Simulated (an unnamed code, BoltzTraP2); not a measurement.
# Carriers in Li3SF (invented, antiperovskite type)

Wanted: the gap, valleys, effective masses and constant-relaxation-time transport of Li3SF (invented, antiperovskite type).

Main program and level: unnamed code; DFT PBEsol, scalar-relativistic, plane waves, PAW.

## Step 1: Set-up

It takes space group Pm-3m (No. 221, cubic). Conventional cell: a = 5.200 Å, b = 5.200 Å, c = 5.200 Å, α = 90.00°, β = 90.00°, γ = 90.00°. Nearest to F lie 12 Li at 3.68 Å. Nearest to S lie 6 Li at 2.60 Å. Nearest to Li lie 2 S at 2.60 Å. Farther neighbours and most contacts between anions are not listed.

## Step 2: A first look on a coarse mesh

A coarse mesh with broad smearing shows cheaply whether there is a gap and how far the cell is from rest. The later settings follow from it.

input.yaml

```yaml
crystal:
  lattice:
    - [5.2, 0.0, 0.0]
    - [0.0, 5.2, 0.0]
    - [0.0, 0.0, 5.2]
  atoms:
    - { symbol: F, position: [0.0, 0.0, 0.0] }
    - { symbol: S, position: [0.5, 0.5, 0.5] }
    - { symbol: Li, position: [0.5, 0.5, 0.0] }
    - { symbol: Li, position: [0.5, 0.0, 0.5] }
    - { symbol: Li, position: [0.0, 0.5, 0.5] }
kpoints:
  mp_grid: { grid: [4, 4, 4] }
hamiltonian:
  xc: pbesol
scf:
  occupations: { method: gaussian, width: 0.1 }
output:
  forces: true
  stress: true
  eigenvalues: true
```

Started as:

```sh
> dft run input.yaml --threads 4 --pin off --max-ram 9216MiB --backend cpu --events-out ev --progress --plain --runs-dir out
```

Numbers of over 12 decimals in the logs are rounded to 6 here.

The program printed:

```text
Engine: dft, x86_64-unknown-linux-gnu
Pseudopotentials: kind: paw
Pseudopotential: F, paw, valence charge 7, recommended cutoff 420 eV (normal), F.paw
Pseudopotential: S, paw, valence charge 6, recommended cutoff 420 eV (normal), S.paw
Pseudopotential: Li, paw, valence charge 3, recommended cutoff 420 eV (normal), Li.paw
Functional definition: PBEsol
  exchange = pbesol_x
  correlation = pbesol_c
Crystal: 5 atoms, lattice volume = 140.608 Å³
Basis set: ecut = 420 eV, 2777 PW (Γ), exchange–correlation on 72×72×72 points (8 copies of the dense FFT grid, shifted against one another)
Bands: 16, of which v1, the nominal top of the filled ones, is band 11 counted from 1 (10 counted from 0)
Symmetry: 48 space group operations
Space group: Pm-3m (ITA 221), of the structure as read, at distance tolerance 5.2e-5 Å
k-points: 10 of 64
Non-local potential: F, projectors of the file, l = 0: 2, l = 1: 2, l = 2: 1
Non-local potential: S, projectors of the file, l = 0: 2, l = 1: 2, l = 2: 2
Non-local potential: Li, projectors of the file, l = 0: 3, l = 1: 2, l = 2: 1
PAW form: soft (Blöchl's): semilocal exchange-correlation on the pseudo side does not see the compensation charge
PAW frozen core: F, regenerated for the run's functional, and the local potential with it (the file was generated under x = pbe(κ = 0.804, μ = 0.219515), c = pbe(β = 0.066725))
PAW frozen core: S, regenerated for the run's functional, and the local potential with it (the file was generated under x = pbe(κ = 0.804, μ = 0.219515), c = pbe(β = 0.066725))
PAW one-centre angular grid: F, 110 points (default); XC on 64 Gauss nodes
PAW one-centre angular grid: S, 110 points (default); XC on 64 Gauss nodes
PAW one-centre angular grid: Li, 110 points (default); XC on 64 Gauss nodes
Initial density: superposition of atomic densities (neutral atoms: chi_scale 0, normalization atom), corrected by the library's trained network
Initial wavefunctions: pseudopotential atomic-orbital guess
Functional: x = pbesol(κ = 0.804, μ = 0.123457), c = pbesol(β = 0.046)
SCF iter   1: F=—  HF=-2297.569820 eV  |F-HF|=—  |Δ(HF+E_count)|=         —  Δρ=6.41e-3  dr2=6.27e-2  ethr=1.77e-3  ⟨swp⟩=5.5  Hψ=832  notcnv=0
preconditioner: auto → Resta (q_TF=auto, 2.003 Å⁻¹)  ε∞=3.4  [insulator: Δε(μ)=2.443 eV  Ē_g=7.514 eV  σ=0.100 eV  W_gap=1.00  n_scr=18 (ndim 8)  ℏωp=11.7 eV  f_vac=0.164  D(μ)=0.00/eV (n_scr^D=0)  ε∞_Penn≈3.4]
SCF iter   2: F=—  HF=-2297.556598 eV  |F-HF|=—  |Δ(HF+E_count)|=   1.32e-2  Δρ=3.65e-3  dr2=1.26e-2  ethr=2.85e-4  ⟨swp⟩=2.0  Hψ=356  notcnv=0  defer=7
SCF iter   3: F=—  HF=-2297.554090 eV  |F-HF|=—  |Δ(HF+E_count)|=   2.51e-3  Δρ=6.67e-4  dr2=7.65e-4  ethr=5.73e-5  ⟨swp⟩=2.0  Hψ=230  notcnv=0
automatic band count: iteration 3 solves 15 bands in place of 16: the levels show a gap, and the empty bands left out lie too high to hold charge; the band table lists the bands solved (type scf.n_extra_bands for more)
SCF iter   4: F=—  HF=-2297.554163 eV  |F-HF|=—  |Δ(HF+E_count)|=   7.34e-5  Δρ=2.26e-4  dr2=9.45e-5  ethr=3.48e-6  ⟨swp⟩=2.3  Hψ=234  notcnv=0
SCF iter   5: F=—  HF=-2297.554448 eV  |F-HF|=—  |Δ(HF+E_count)|=   2.85e-4  Δρ=5.23e-5  dr2=6.22e-6  ethr=4.30e-7  ⟨swp⟩=2.2  Hψ=224  notcnv=0
SCF iter   6: F=—  HF=-2297.554462 eV  |F-HF|=—  |Δ(HF+E_count)|=   1.39e-5  Δρ=8.37e-6  dr2=1.71e-7  ethr=2.83e-8  ⟨swp⟩=2.0  Hψ=212  notcnv=0
SCF iter   7: F=-2297.554462 eV  HF=-2297.554462 eV  |F-HF|=4.15e-9  |Δ(HF+E_count)|=   2.90e-7  Δρ=1.67e-6  dr2=3.82e-9  ethr=4.55e-10  ⟨swp⟩=6.0  Hψ=674  notcnv=0
SCF 1 converged in 7 iterations: F = -2297.554462 eV  dr2 = 3.82e-9
  greatest PAW one-centre occupation: 0.999 electrons in one spin orbital (limit 2), on the Li atom at site 3 (counted from 0), in its partial waves of l = 0
SCF converged after 7 iterations
Free energy (F): -2297.554462 eV
Harris-Foulkes:  -2297.554462 eV  (|F-HF|=4.15e-9)
Internal energy: -2297.554462 eV  (E = F + TS)
E sigma→0 (E₀):  -2297.554462 eV
Fermi energy:    -0.421634 eV
--- Per-component energies (eV) ---
  E_band       = -371.978299
  E_kinetic    = 369.883718
  E_local      = -1461.501399  (includes V_loc(G=0)·N_el)
  E_nonlocal   = 1.797389
  E_hartree    = 524.554623
  E_xc         = -203.848278
  E_vxc        = -226.283307  (∫ρ·V_xc dr)
  E_paw        = -835.765488  (= ΣΔE_a)
  E_vpaw       = -104.984566  (= ΣTr[D̂ρ^β])
  E_aug_tail   = 0.002067  (compensation charges beyond the density's cutoff)
  E_ewald      = -692.781487
  E_core_change = 0.104392  (= ΣΔE_core)
  E_smearing   = -0.000000  (= −TS)
  E_closure    = 0.000000  (closes the sum)
  Σ components = -2297.554462   (vs F -2297.554462, Δ=0.00e0)
--- Forces (eV/Å), atoms counted from 1 ---
  atom   1  F     -0.00000000     0.00000000     0.00000000
  atom   2  S      0.00000000    -0.00000000     0.00000000
  atom   3  Li     0.00000000     0.00000000     0.00000000
  atom   4  Li     0.00000000    -0.00000000     0.00000000
  atom   5  Li     0.00000000     0.00000000     0.00000000
  max |Σ_I F_I| component: 1.44e-29 eV/Å
--- Stress (GPa, compression-positive) ---
       -5.545416      -0.000000       0.000000
       -0.000000      -5.545416       0.000000
        0.000000       0.000000      -5.545416
  P = ⅓ Tr σ = -5.5454 GPa (-55.454 kbar)
--- Band table (eV; the first three rows and the last of 10) ---
  k-point 0: bands = [... 7 lower, -2.8146, -1.7339, -1.7339, -1.7339, 0.8746, 4.2360, 4.2360, 5.8003]
  k-point 1: bands = [... 7 lower, -2.7604, -1.8374, -1.7579, -1.7579, 1.4464, 3.8650, 4.4691, 5.1801]
  k-point 2: bands = [... 7 lower, -2.7014, -1.9221, -1.7868, -1.7868, 2.4702, 2.9821, 4.6879, 4.6879]
  k-point 9: bands = [... 7 lower, -2.6697, -1.9064, -1.9064, -1.9064, 2.7230, 2.7230, 2.7230, 5.8354]
```

Run time: 0.28 s. Hardware: 4 threads of AMD EPYC 9R45, shared host; peak memory 0.43 GiB.

In the SCF lines HF is the Harris–Foulkes energy and dr2 the Hartree energy of the density residual, in eV; the loop may stop once dr2 is under the threshold and the program's other checks hold. Hψ counts applications of the Hamiltonian.

A gap read on the k-mesh alone can miss the band edges.

Numbers from this step:

| Property | Result |
| --- | --- |
| free energy | -2297.5545 eV |
| pressure | -5.545 GPa |
| energy per atom | -459.5109 eV |
| volume per atom | 28.12 Å³ |
| VBM k | 0, -0.5, -0.5 |
| CBM k | 0, 0, 0 |
| gap on the ground-state mesh | 2.600 eV |
| direct gap on the ground-state mesh | 2.609 eV |

The cell starts stretched (-5.5 GPa), and the mesh shows a gap of 2.60 eV.

## Step 3: Relaxing the structure

Band edges move by tens of meV for each per cent of volume, so cell and ions are relaxed before anything is read from the bands.

input.yaml, the sections that differ from step 2:

```yaml
kpoints:
  mp_grid: { grid: [6, 6, 6] }
scf:
  occupations: { method: gaussian, width: 0.02 }
output:
  forces: true
  stress: true
  eigenvalues: true
  write_density: true
  write_potential: true
  elf: true
  volumetric_format: npy
relax:
  adjacent_minimum: "off"
  f_tol: 0.005
  max_steps: 80
  cell: { stress_tol: 0.05 }
# crystal, hamiltonian: as in step 2
```

The program printed:

```text
[...]
Crystal: 5 atoms, lattice volume = 140.608 Å³
Basis set: ecut = 420 eV, 2777 PW (Γ), exchange–correlation on 72×72×72 points (8 copies of the dense FFT grid, shifted against one another)
Bands: 16, of which v1, the nominal top of the filled ones, is band 11 counted from 1 (10 counted from 0)
Symmetry: 48 space group operations
[...]
k-points: 20 of 216
[...]
SCF iter   1: F=—  HF=-2297.569559 eV  |F-HF|=—  |Δ(HF+E_count)|=         —  Δρ=6.39e-3  dr2=6.28e-2  ethr=1.77e-3  ⟨swp⟩=6.2  Hψ=1656  notcnv=0
[...]
SCF iter   7: F=-2297.554542 eV  HF=-2297.554542 eV  |F-HF|=4.70e-9  |Δ(HF+E_count)|=   2.87e-7  Δρ=1.65e-6  dr2=4.00e-9  ethr=4.55e-10  ⟨swp⟩=11.9  Hψ=2176  notcnv=0
SCF 1 converged in 7 iterations: F = -2297.554542 eV  dr2 = 4.00e-9
[...]
relax step   1: F+E_penalty+E_count = -2297.55454205 eV  Δ(F+E_penalty+E_count) = +0.000e0 eV  max|allowed force component| = 7.284e-30 eV/Å  Δτ_max = 0.0000 Å  P = -5.545 GPa  Ω = 140.608 Å³  (7 SCF iters, dr2 threshold 1.00e-7 eV, accepted)
Crystal: 5 atoms, lattice volume = 121.030 Å³
Basis set: ecut = 420 eV, 2373 PW (Γ), exchange–correlation on 72×72×72 points (8 copies of the dense FFT grid, shifted against one another)
[...]
iter 1 solved again at ethr=2.62e-3 eV; its pass at ethr=3.10e-3 eV (dr2=5.76e-1 eV) is discarded
[...]
SCF iter   8: F=-2298.211544 eV  HF=-2298.211544 eV  |F-HF|=2.25e-8  |Δ(HF+E_count)|=   7.36e-7  Δρ=2.21e-6  dr2=8.35e-9  ethr=2.27e-9  ⟨swp⟩=11.7  Hψ=2300  notcnv=0
SCF 2 converged in 8 iterations: F = -2298.211544 eV  dr2 = 8.35e-9
[...]
relax step   2: F+E_penalty+E_count = -2298.21154395 eV  Δ(F+E_penalty+E_count) = -6.570e-1 eV  max|allowed force component| = 7.129e-30 eV/Å  Δτ_max = 0.0000 Å  P = -4.878 GPa  Ω = 121.030 Å³  energy of the carried Pulay correction = +1.280e-2 eV  (8 SCF iters, dr2 threshold 5.00e-7 eV, accepted)
Crystal: 5 atoms, lattice volume = 103.360 Å³
Basis set: ecut = 420 eV, 2007 PW (Γ), exchange–correlation on 72×72×72 points (8 copies of the dense FFT grid, shifted against one another)
[...]
SCF iter   7: F=-2298.683899 eV  HF=-2298.683898 eV  |F-HF|=3.62e-7  |Δ(HF+E_count)|=   1.12e-6  Δρ=1.17e-5  dr2=2.30e-7  ethr=2.27e-9  ⟨swp⟩=10.6  Hψ=2392  notcnv=0
SCF 3 converged in 7 iterations: F = -2298.683899 eV  dr2 = 2.30e-7
[...]
relax step   3: F+E_penalty+E_count = -2298.68389855 eV  Δ(F+E_penalty+E_count) = -4.724e-1 eV  max|allowed force component| = 3.755e-30 eV/Å  Δτ_max = 0.0000 Å  P = -3.172 GPa  Ω = 103.360 Å³  energy of the carried Pulay correction = +2.613e-2 eV  (7 SCF iters, dr2 threshold 5.00e-7 eV, accepted)
[...]
relax step   4: F+E_penalty+E_count = -2298.85015083 eV  Δ(F+E_penalty+E_count) = -1.663e-1 eV  max|allowed force component| = 3.047e-30 eV/Å  Δτ_max = 0.0000 Å  P = +0.633 GPa  Ω = 87.488 Å³  energy of the carried Pulay correction = +3.986e-2 eV  (7 SCF iters, dr2 threshold 5.00e-7 eV, accepted)
[...]
relax step   5: F+E_penalty+E_count = -2298.85147181 eV  Δ(F+E_penalty+E_count) = -1.321e-3 eV  max|allowed force component| = 1.795e-30 eV/Å  Δτ_max = 0.0000 Å  P = -0.139 GPa  Ω = 89.780 Å³  energy of the carried Pulay correction = +3.776e-2 eV  (6 SCF iters, dr2 threshold 5.00e-7 eV, accepted)
[...]
relax step   6: F+E_penalty+E_count = -2298.85203367 eV  Δ(F+E_penalty+E_count) = -5.619e-4 eV  max|allowed force component| = 2.733e-30 eV/Å  Δτ_max = 0.0000 Å  P = -0.007 GPa  Ω = 89.368 Å³  energy of the carried Pulay correction = +3.813e-2 eV  (6 SCF iters, dr2 threshold 4.80e-8 eV, accepted)
[...]
relax step   7: F+E_penalty+E_count = -2298.84594094 eV  Δ(F+E_penalty+E_count) = +6.093e-3 eV  max|allowed force component| = 9.680e-31 eV/Å  Δτ_max = 0.0000 Å  P = -0.150 GPa  Ω = 89.368 Å³  stress off target by 1.50e-1 GPa  SCF on the basis re-selected at this cell (its energy is not comparable with the rows above)  (6 SCF iters)
[...]
relax step   8: F+E_penalty+E_count = -2298.84657324 eV  Δ(F+E_penalty+E_count) = -6.323e-4 eV  max|allowed force component| = 1.058e-29 eV/Å  Δτ_max = 0.0000 Å  P = +0.010 GPa  Ω = 88.902 Å³  energy of the carried Pulay correction = +4.278e-4 eV  (6 SCF iters, dr2 threshold 5.63e-8 eV, accepted)
[...]
SCF iter   5: F=-2298.846102 eV  HF=-2298.846102 eV  |F-HF|=1.10e-10  |Δ(HF+E_count)|=  2.58e-10  Δρ=1.89e-7  dr2=3.61e-11  ethr=1.00e-12  ⟨swp⟩=5.0  Hψ=1177  notcnv=0
SCF 9 converged in 5 iterations: F = -2298.846102 eV  dr2 = 3.61e-11
relax step   9: F+E_penalty+E_count = -2298.84610191 eV  Δ(F+E_penalty+E_count) = +4.713e-4 eV  max|allowed force component| = 9.466e-30 eV/Å  Δτ_max = 0.0000 Å  P = +0.002 GPa  Ω = 88.902 Å³  stress off target by 1.70e-3 GPa  SCF on the basis re-selected at this cell (its energy is not comparable with the rows above)  (5 SCF iters)
[...]
SCF converged after 5 iterations
Free energy (F): -2298.846102 eV
[...]
Internal energy: -2298.846102 eV  (E = F + TS)
E sigma→0 (E₀):  -2298.846102 eV
Fermi energy:    1.556180 eV
[...]
--- Stress (GPa, compression-positive) ---
        0.001699       0.000000       0.000000
        0.000000       0.001699       0.000000
        0.000000       0.000000       0.001699
  P = ⅓ Tr σ = 0.0017 GPa (0.017 kbar)
--- Band table (eV; the first three rows and the last of 20) ---
  k-point 0: bands = [... 7 lower, -1.7970, -0.5796, -0.5796, -0.5796, 3.5064, 7.3451, 7.3451, 9.6713, ... 1 higher]
  k-point 1: bands = [... 7 lower, -1.7304, -0.7001, -0.6216, -0.6216, 3.8927, 7.2027, 7.4357, 8.6106, ... 1 higher]
  k-point 2: bands = [... 7 lower, -1.5716, -0.9214, -0.7307, -0.7307, 4.8537, 6.7791, 7.5989, 7.5989, ... 1 higher]
  k-point 19: bands = [... 7 lower, -1.1830, -1.0841, -1.0841, -1.0841, 4.8044, 4.8044, 4.8044, 9.5185, ... 1 higher]
--- Relaxed structure (7 steps of the walk, 7 accepted, 2 SCFs on fresh bases) ---
  F+E_penalty+E_count = -2298.84610191 eV   max|allowed force component| = 9.466e-30 eV/Å   (the final SCF, on the basis selected at the relaxed cell)
  cell:  # Å, volume = 88.9017 Å³
    - [4.463100, 0, 0]
    - [0, 4.463100, 0]
    - [0, 0, 4.463100]
  atoms:
    - { symbol: F, position: [0, 0, 0] }
    - { symbol: S, position: [0.500000, 0.500000, 0.500000] }
    - { symbol: Li, position: [0.500000, 0.500000, 0] }
    - { symbol: Li, position: [0.500000, 0, 0.500000] }
    - { symbol: Li, position: [0, 0.500000, 0.500000] }
```

Elapsed: 2.8 s, on 4 threads; peak memory 0.5 GiB.

Relaxation path:

```csv
step,energy less that of the first step (eV),largest force component (eV/Å),pressure (GPa),volume (Å³)
1,0.0000,0.0000,-5.55,140.61
2,-0.6570,0.0000,-4.88,121.03
3,-1.1294,0.0000,-3.17,103.36
4,-1.2956,0.0000,0.63,87.49
5,-1.2969,0.0000,-0.14,89.78
6,-1.2975,0.0000,-0.01,89.37
7*,-1.2914,0.0000,-0.15,89.37
8,-1.2920,0.0000,0.01,88.90
9*,-1.2916,0.0000,0.00,88.90
```

Relaxation steps marked * repeat the geometry before them on a plane-wave basis chosen anew for their cell, so energy and pressure can jump there.

Forces are held to the 48 operations that the run works with; a distortion that breaks them can't arise in this run.

```
     cell as run  before  after   change
           a (Å)   5.200  4.463  -14.2 %
           b (Å)   5.200  4.463  -14.2 %
           c (Å)   5.200  4.463  -14.2 %
volume (Å³/atom)   28.12  17.78  -36.8 %
```

The relaxed structure:

```
F S Li
1.0
     4.46310    0.00000    0.00000
     0.00000    4.46310    0.00000
     0.00000    0.00000    4.46310
F S Li
1 1 3
Direct
  0.00000 0.00000 0.00000
  0.50000 0.50000 0.50000
  0.50000 0.50000 0.00000
  0.50000 0.00000 0.50000
  0.00000 0.50000 0.50000
```

Numbers from this step:

```
free energy                         : -2298.8461 eV
pressure                            : 0.001699 GPa
energy per atom                     : -459.7692 eV
volume per atom                     : 17.78 Å³
gap on the ground-state mesh        : 3.901 eV
direct gap on the ground-state mesh : 4.086 eV
```

Electrostatic potential energy in the ac plane at fractional y = 0.500, with atoms of S and Li within 0.2 Å of it. With pseudopotentials it is smooth inside the atoms' cores, unlike the true potential.

Values in eV, 14 rows by 14 columns, each cell a mean:
```
  5   5   4   3   0 -11 -25 -29 -20  -5   1   4   5   5
  5   5   4   3   2  -3 -11 -14  -8  -1   2   4   4   5
  3   4   4   4   3   1  -1  -1   0   2   3   4   4   4
  1   2   3   4   3   1  -3  -4  -2   2   3   3   2   1
 -7  -3   1   2   0  -8 -20 -23 -16  -4   2   2  -1  -5
-24 -16  -3   0  -5 -25 -35 -34 -34 -16  -2   0  -8 -20
-35 -24  -7  -1 -10 -32 -31 -26 -34 -23  -4  -1 -14 -29
-30 -20  -5   0  -8 -29 -33 -31 -35 -20  -3  -1 -11 -25
-14  -8   0   2  -1 -15 -29 -32 -25  -8   1   1  -3 -11
 -1   0   2   3   2  -1  -8 -10  -5   0   3   3   2   0
  3   3   4   4   3   2   0  -1   0   2   4   4   3   3
  4   4   4   4   2   0  -5  -7  -3   1   3   4   4   4
  5   5   4   3   0  -8 -20 -24 -16  -3   2   4   5   5
  5   5   4   3  -1 -14 -30 -35 -24  -7   1   3   5   5
```
Columns run along a (4.5 Å; values clipped at the 3rd and 97th percentile), rows up along c (4.5 Å). Atoms in or near the plane, at fractional coordinates: S at (0.50, 0.50), Li at (0.50, 0.00), Li at (0.00, 0.50).

ELF in the ac plane at fractional y = 0.500, with atoms of S and Li within 0.2 Å of it. It is the smooth field of the valence electrons, not physical close to the nuclei.

Ten even steps from '0' (0.07 × 1e-1) to '9' (9.71 × 1e-1), each cell a mean:
```
00000278600000
00011012101000
00145543455200
00267888887510
10178888888500
83178854788416
96168720488328
95168832588417
41178887888502
00268888887510
00256766776410
00022111112100
00000156300000
00000499810000
```
Columns run along a (4.5 Å), rows up along c (4.5 Å). Atoms in or near the plane, at fractional coordinates: S at (0.50, 0.50), Li at (0.50, 0.00), Li at (0.00, 0.50).

Valence density in the ac plane at fractional y = 0.500, with atoms of S and Li within 0.2 Å of it. It is the smooth field of the valence electrons, not physical close to the nuclei.

Values in e/Å³, 14 rows by 14 columns, each cell a mean:
```
0.0 0.0 0.0 0.0 0.0 0.3 2.9 4.4 1.5 0.1 0.0 0.0 0.0 0.0
0.0 0.0 0.0 0.0 0.1 0.1 0.5 0.7 0.3 0.1 0.0 0.0 0.0 0.0
0.0 0.0 0.0 0.1 0.1 0.2 0.2 0.2 0.2 0.1 0.1 0.0 0.0 0.0
0.0 0.0 0.1 0.1 0.2 0.4 0.5 0.6 0.5 0.3 0.2 0.1 0.0 0.0
0.2 0.1 0.1 0.2 0.4 0.7 0.9 1.0 0.9 0.6 0.3 0.1 0.1 0.1
2.5 0.9 0.2 0.3 0.6 1.0 1.0 0.9 1.1 0.9 0.5 0.2 0.3 1.5
7.0 2.6 0.3 0.3 0.7 1.1 0.6 0.3 0.9 1.0 0.6 0.2 0.7 4.4
4.7 1.7 0.2 0.3 0.7 1.1 0.8 0.6 1.0 0.9 0.5 0.2 0.5 2.9
0.5 0.2 0.1 0.2 0.5 0.8 1.1 1.1 1.0 0.7 0.4 0.2 0.1 0.3
0.0 0.0 0.1 0.1 0.3 0.5 0.7 0.7 0.6 0.4 0.2 0.1 0.1 0.0
0.0 0.0 0.0 0.1 0.1 0.2 0.3 0.3 0.3 0.2 0.1 0.1 0.0 0.0
0.0 0.0 0.0 0.0 0.1 0.1 0.2 0.3 0.2 0.1 0.1 0.0 0.0 0.0
0.0 0.0 0.0 0.0 0.0 0.2 1.7 2.6 0.9 0.1 0.0 0.0 0.0 0.0
0.0 0.0 0.0 0.0 0.0 0.5 4.7 7.0 2.5 0.2 0.0 0.0 0.0 0.0
```
Columns run along a (4.5 Å), rows up along c (4.5 Å). Atoms in or near the plane, at fractional coordinates: S at (0.50, 0.50), Li at (0.50, 0.00), Li at (0.00, 0.50).

## Step 4: Relaxing the structure

This relaxation starts from the cell in which the run before ended, with a plane-wave basis chosen for that cell.

Changes to input.yaml since step 3:

```diff
@@ -2,5 +2,5 @@
   lattice:
-    - [5.2, 0.0, 0.0]
-    - [0.0, 5.2, 0.0]
-    - [0.0, 0.0, 5.2]
+    - [4.4631002012, 0.0, 0.0]
+    - [0.0, 4.4631002012, 0.0]
+    - [0.0, 0.0, 4.4631002012]
   atoms:
```

The program printed:

```text
[...]
Crystal: 5 atoms, lattice volume = 88.902 Å³
Basis set: ecut = 420 eV, 1743 PW (Γ), exchange–correlation on 60×60×60 points (8 copies of the dense FFT grid, shifted against one another)
Bands: 16, of which v1, the nominal top of the filled ones, is band 11 counted from 1 (10 counted from 0)
Symmetry: 48 space group operations
[...]
k-points: 20 of 216
[...]
--- Relaxed structure (1 steps of the walk, 1 accepted, 1 SCFs on fresh bases) ---
[...]
cell:  # Å, volume = 88.9017 Å³
    - [4.4631002012, 0.0, 0.0]
    - [0.0, 4.4631002012, 0.0]
    - [0.0, 0.0, 4.4631002012]
  atoms:
    - { symbol: F, position: [0.0, 0.0, 0.0] }
    - { symbol: S, position: [0.5, 0.5, 0.5] }
    - { symbol: Li, position: [0.5, 0.5, 0.0] }
    - { symbol: Li, position: [0.5, 0.0, 0.5] }
    - { symbol: Li, position: [0.0, 0.5, 0.5] }
[key lines of the parts left out:]
SCF converged after 4 iterations
Free energy (F): -2298.846102 eV
Fermi energy:    1.556191 eV
P = ⅓ Tr σ = 0.0017 GPa (0.017 kbar)
```

It took 0.55 s on 4 threads; peak memory 0.45 GiB; 1.6 s of CPU time.

Little changed from the start: no atom moved by 0.005 Å and no cell edge by 0.1 %.

Numbers from this step:

```yaml
pressure: 0.001700 GPa
```

(Part 1 of 3 ends here.)

[Launcher and loader lines and one remark on files are left out of these logs.]

[Logs are printed without paths, hosts, clocks, repeated set-up lines and the standing remarks that a program may print on its own settings, such as how far it seeks lower states.]

[Hosts, paths, dates, database ids (printed as entryN), source tags and the programs' standing remarks are cut or masked in the printed files.]
